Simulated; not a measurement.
# A breaking trace: 1-atom Ir bridge, between Ir (111) faces with pyramids, part 7 of 7

Wanted: the geometry, energy and conductance at each step of a pull.

DFT PBE, plane waves, PAW; relaxation of a junction, electrodes held but for their tips (the session's first sound run).

So far, conductance of the junction (G₀): step 3 (transmission, displacement 0 Å) 1.09; step 9 (displacement 0.9 Å) 0.265; step 11 (displacement 1.2 Å) 0.174; step 13 (displacement 1.5 Å) 0.112; step 15 (displacement 1.9 Å) 0.0566.

## (18) The open system, displacement 2.4 Å

This step: DFT PBE, plane waves, PAW; transmission of a junction between electrodes.

The transmission is computed for this geometry in the same way.

Contents of input.yaml:

```yaml
crystal:
  lattice:
    - [8.2095097296, 0.0, 0.0]
    - [4.1047548648, 7.1096439784, 0.0]
    - [0.0, 0.0, 27.1220073378]
  atoms:
    - { symbol: Ir, position: [0.722222222, 0.722222222, 0.0] }
    - { symbol: Ir, position: [0.722222222, 0.055555556, 0.0] }
    - { symbol: Ir, position: [0.722222222, 0.388888889, 0.0] }
    - { symbol: Ir, position: [0.055555556, 0.722222222, 0.0] }
    - { symbol: Ir, position: [0.055555556, 0.055555556, 0.0] }
    - { symbol: Ir, position: [0.055555556, 0.388888889, 0.0] }
    - { symbol: Ir, position: [0.388888889, 0.722222222, 0.0] }
    - { symbol: Ir, position: [0.388888889, 0.055555556, 0.0] }
    - { symbol: Ir, position: [0.388888889, 0.388888889, 0.0] }
    - { symbol: Ir, position: [0.833333334, 0.833333333, 0.082381275] }
    - { symbol: Ir, position: [0.833333333, 0.166666667, 0.082381275] }
    - { symbol: Ir, position: [0.833333333, 0.5, 0.082381275] }
    - { symbol: Ir, position: [0.166666667, 0.833333333, 0.082381275] }
    - { symbol: Ir, position: [0.166666667, 0.166666667, 0.082381275] }
    - { symbol: Ir, position: [0.166666667, 0.5, 0.082381275] }
    - { symbol: Ir, position: [0.5, 0.833333333, 0.082381275] }
    - { symbol: Ir, position: [0.5, 0.166666667, 0.082381275] }
    - { symbol: Ir, position: [0.5, 0.5, 0.082381275] }
    - { symbol: Ir, position: [0.944444444, 0.944444444, 0.16476255] }
    - { symbol: Ir, position: [0.944444444, 0.277777778, 0.16476255] }
    - { symbol: Ir, position: [0.944444444, 0.611111111, 0.16476255] }
    - { symbol: Ir, position: [0.277777778, 0.944444444, 0.16476255] }
    - { symbol: Ir, position: [0.277777778, 0.277777778, 0.16476255] }
    - { symbol: Ir, position: [0.277777778, 0.611111111, 0.16476255] }
    - { symbol: Ir, position: [0.611111112, 0.944444444, 0.16476255] }
    - { symbol: Ir, position: [0.611111111, 0.277777778, 0.16476255] }
    - { symbol: Ir, position: [0.611111111, 0.611111111, 0.16476255] }
    - { symbol: Ir, position: [0.3959231132, 0.3959030766, 0.2416281856] }
    - { symbol: Ir, position: [0.7082065993, 0.3958934043, 0.2416172484] }
    - { symbol: Ir, position: [0.3959272772, 0.7081588951, 0.2416330525] }
    - { symbol: Ir, position: [0.5002066211, 0.4998421453, 0.3177689573] }
    - { symbol: Ir, position: [0.5012678052, 0.4990240373, 0.3998187269] }
    - { symbol: Ir, position: [0.4999886797, 0.5000089169, 0.6014660273] }
    - { symbol: Ir, position: [0.6040804747, 0.6040836154, 0.6761904131] }
    - { symbol: Ir, position: [0.2918314293, 0.604084764, 0.6761912158] }
    - { symbol: Ir, position: [0.6040799611, 0.2918378924, 0.6761900461] }
    - { symbol: Ir, position: [0.388888889, 0.388888889, 0.752856175] }
    - { symbol: Ir, position: [0.388888889, 0.722222222, 0.752856175] }
    - { symbol: Ir, position: [0.388888889, 0.055555556, 0.752856175] }
    - { symbol: Ir, position: [0.722222222, 0.388888889, 0.752856175] }
    - { symbol: Ir, position: [0.722222222, 0.722222222, 0.752856175] }
    - { symbol: Ir, position: [0.722222222, 0.055555556, 0.752856175] }
    - { symbol: Ir, position: [0.055555556, 0.388888889, 0.752856175] }
    - { symbol: Ir, position: [0.055555556, 0.722222222, 0.752856175] }
    - { symbol: Ir, position: [0.055555556, 0.055555556, 0.752856175] }
    - { symbol: Ir, position: [0.5, 0.5, 0.83523745] }
    - { symbol: Ir, position: [0.5, 0.833333333, 0.83523745] }
    - { symbol: Ir, position: [0.5, 0.166666667, 0.83523745] }
    - { symbol: Ir, position: [0.833333333, 0.5, 0.83523745] }
    - { symbol: Ir, position: [0.833333334, 0.833333333, 0.83523745] }
    - { symbol: Ir, position: [0.833333333, 0.166666667, 0.83523745] }
    - { symbol: Ir, position: [0.166666667, 0.5, 0.83523745] }
    - { symbol: Ir, position: [0.166666667, 0.833333333, 0.83523745] }
    - { symbol: Ir, position: [0.166666667, 0.166666667, 0.83523745] }
    - { symbol: Ir, position: [0.611111111, 0.611111111, 0.917618725] }
    - { symbol: Ir, position: [0.611111112, 0.944444444, 0.917618725] }
    - { symbol: Ir, position: [0.611111111, 0.277777778, 0.917618725] }
    - { symbol: Ir, position: [0.944444444, 0.611111111, 0.917618725] }
    - { symbol: Ir, position: [0.944444444, 0.944444444, 0.917618725] }
    - { symbol: Ir, position: [0.944444444, 0.277777778, 0.917618725] }
    - { symbol: Ir, position: [0.277777778, 0.611111111, 0.917618725] }
    - { symbol: Ir, position: [0.277777778, 0.944444444, 0.917618725] }
    - { symbol: Ir, position: [0.277777778, 0.277777778, 0.917618725] }
kpoints:
  mp_grid: { grid: [4, 4, 1] }
scf:
  occupations: { method: fermi_dirac, width: 0.1 }
hamiltonian:
  xc: pbe
output:
  transmission:
    leads: [[54, 0]]
    e_range: [-0.42, 0.42]
    de: 0.035
    kmesh: [4, 4]
  write_potential: true
  write_density: true
  volumetric_format: npy
```

The run is started by

```console
$ dft run input.yaml --threads 16 --pin off --max-ram 61440MiB --backend cuda --events-out ev --progress --plain --runs-dir out --max-vram 78GiB
```

Numbers of over 12 decimals in the logs are rounded to 6 here.

Output:

```text
[...]
Crystal: 63 atoms, lattice volume = 1583.022 Å³
Basis set: ecut = 420 eV, 30961 PW (Γ)
Bands: 643, of which v1, the nominal top of the filled ones, is band 536 counted from 1 (535 counted from 0)
Symmetry: 1 space group operations
[...]
k-points: 10 of 16 (time reversal used)
[...]
transmission: 480 of 480 steps passed
[...]
SCF converged after 20 iterations
[...]
--- Transmission ---
  basis      : 511 plane waves across, 48 finite elements along
  points     : 10, standing for a mesh of 4 x 4
  on the GPU : 10 of these points
[...]
filled         : 37.6 meV under the level at which it is neutral
    channels       : 1.325000e1 a spin
[...]
junction   : crystal 0 to crystal 0, -0.42 to 24.47 Å
    transmission   : 1.582170e-2 a spin
[...]
resistance     : 3.4307e-1 Ω µm² beyond half of each lead's own
```

The job ended after 3.6 min (1 × NVIDIA GB200 with 16 threads of Arm Neoverse V2, shared host; peak memory 8.5 GiB).

The conductance is 0.0219 G₀; the transmission at the nearest energy alone would give 0.0158 G₀, so T(E) varies within the thermal window. The conductance is 0.39 times that of the last run that gave one. The lead's Hamiltonian steps by 49.8 meV, which the program calls too much for a lead. The largest term of the program's error estimate is 171 %, from the steps of its leads' Hamiltonians or their offsets.

## (19) Comparing the runs

Times are for 1 × NVIDIA GB200 with 16 threads of Arm Neoverse V2, shared host. Results by setting:

```csv
no.,displacement (Å),conductance at 300 K (G₀),time,memory (GiB)
1,0,1.093,3.8 min,8.0
2,0.3,0.6465,3.4 min,7.6
3,0.6,0.3993,3.4 min,7.6
4,0.9,0.2648,3.7 min,7.9
5,1.2,0.1744,6.9 min,10
6,1.5,0.1119,3.5 min,8.2
7,1.9,0.05659,3.5 min,8.4
8,2.4,0.02192,3.6 min,8.5
```

The runs together. Transmission against energy, zero at the Fermi level:

```csv
energy (eV),0,0.3,0.9,1.2,1.9,2.4
-0.420,2.10,1.14,0.347,0.199,0.0448,0.0143
-0.350,1.97,1.01,0.331,0.192,0.0445,0.0145
-0.315,1.98,1.07,0.360,0.211,0.0493,0.0162
-0.245,1.58,1.10,0.537,0.342,0.0873,0.0295
-0.175,1.01,1.01,0.727,0.553,0.190,0.0701
-0.105,1.33,0.848,0.514,0.391,0.147,0.0581
-0.070,1.28,0.789,0.381,0.270,0.0912,0.0352
0.000,1.06,0.623,0.242,0.154,0.0435,0.0158
0.070,0.980,0.570,0.182,0.0997,0.0272,0.0104
0.105,0.916,0.599,0.214,0.111,0.0236,0.00777
0.175,0.854,0.607,0.271,0.147,0.0326,0.0108
0.245,1.06,0.737,0.317,0.171,0.0373,0.0122
0.315,1.11,0.747,0.307,0.167,0.0367,0.0121
0.350,1.23,0.783,0.295,0.160,0.0352,0.0116
0.420,1.69,1.08,0.361,0.190,0.0403,0.0132
```

## (20) What came out

| Property | Result |
| --- | --- |
| conductance at 0 Å | 1.09 G₀ |
| conductance at 0.3 Å | 0.647 G₀ |
| conductance at 0.6 Å | 0.399 G₀ |
| conductance at 0.9 Å | 0.265 G₀ |
| conductance at 1.2 Å | 0.174 G₀ |
| conductance at 1.5 Å | 0.112 G₀ |
| conductance at 1.9 Å | 0.0566 G₀ |
| conductance at 2.4 Å | 0.0219 G₀ |
| largest mean force between two steps, from the relaxed energies | 3.39 nN |

What this shows: Along the trace the conductance goes from 1.09 G₀ to 0.0219 G₀. The mean force, from the relaxations' energies at zero smearing, peaks at 3.39 nN between 0 and 0.3 Å and falls to 0.06 nN by the last step, so the contact gives way after its peak and the current then tunnels. From the first step to the last, the distance that grows most is that between a tip atom and the bridge, from 2.51 to 5.47 Å. The largest force falls in the first interval, so the trace may begin past the contact's plateau. Only 9 atoms are free. On the relaxations' thin mesh such forces are good to some tenths of a nN. Each step is relaxed from the one before without thermal motion; a real trace also samples thermal rearrangements. Transport is coherent and elastic here: the atoms are frozen, so scattering by vibrations plays no part. The free region is short: held atoms still bear up to 1.6 eV/Å after a relaxation. Spin-orbit coupling is left out, which matters for the bands of heavy atoms. In 8 runs the program finds the step of the lead's Hamiltonian too large, so longer leads may change the transmission. One term of the program's error estimate for a conductance, of a junction or of the perfect wire, reaches 171 % in this session. A junction with open d shells ran without spin, and none was tried there; atoms at the junction may want a moment. A cell with an odd number of electrons ran without spin; a level of the scatterer near the Fermi level could split if spin were allowed.

[Logs are printed without paths, hosts, clocks, repeated set-up lines and the standing remarks that a program may print on its own settings, such as how far it seeks lower states.]

[Hosts, paths, dates, database ids (printed as entryN), source tags and the programs' standing remarks are cut or masked in the printed files.]
